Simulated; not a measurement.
Entries from a set of simulations; values are calculated unless marked as measured.

**ZrGe2As4 monolayer in a perpendicular field**

The cell holds 7 atoms: 4 As, 2 Ge and 1 Zr. Cell: a = 3.818 Å, b = 3.818 Å, c = 28.202 Å, α = 90.0°, β = 90.0°, γ = 120.0°. Vacuum lies along c.

```xyz
7
Lattice="3.8182 0.0000 0.0000 -1.9091 3.3066 0.0000 0.0000 0.0000 28.2021" Properties=species:S:1:pos:R:3
As    0.0000    0.0000    9.0000
Ge    0.0000    2.2044   10.1249
As    0.0000    2.2044   12.5452
Zr    0.0000    0.0000   14.1011
As    0.0000    2.2044   15.6569
Ge    0.0000    2.2044   18.0773
As    0.0000    0.0000   19.2021
```

* method: plane-wave DFT, PBE-D3(BJ), built-in PAW (and 1 further level or step)
* program: unnamed code
* settings of one run: cutoff 420 eV, 12×12×1 k-mesh, smearing width 0.02585 eV, 1 layers, stack ZrGe2As4 monolayer
* cost: 4 runs, 2 min in all on 4 threads of AMD EPYC 9R14 (Zen 4), shared host (the runs of this entry)
* notes: The program’s warnings: xc potential rough in thin density. The main runs have no spin polarisation; a magnetic state could lie lower and would change these results. Spin-orbit coupling is left out. The outer anions sit over the metal atoms, one of several polytypes of such layers and not the lowest for every compound.
* gap without field: none
* work function, upper face: 5.07 eV
* equivalent conductor thickness, atoms held: 12.4 Å

The induced dipole equals that of a perfect conductor 12.38 Å thick, while the outer atoms lie 10.20 Å apart. There is no gap over 0.03 eV, with or without the field.

[Logs are printed without paths, hosts, clocks, repeated set-up lines and the standing remarks that a program may print on its own settings, such as how far it seeks lower states.]

[Hosts, paths, dates, database ids (printed as entryN), source tags and the programs' standing remarks are cut or masked in the printed files.]

[Maps of the electrostatic potential energy from the program leave out the sawtooth potential of an applied field or a dipole correction, so their vacuum need not be flat; planar profiles and work functions include it.]
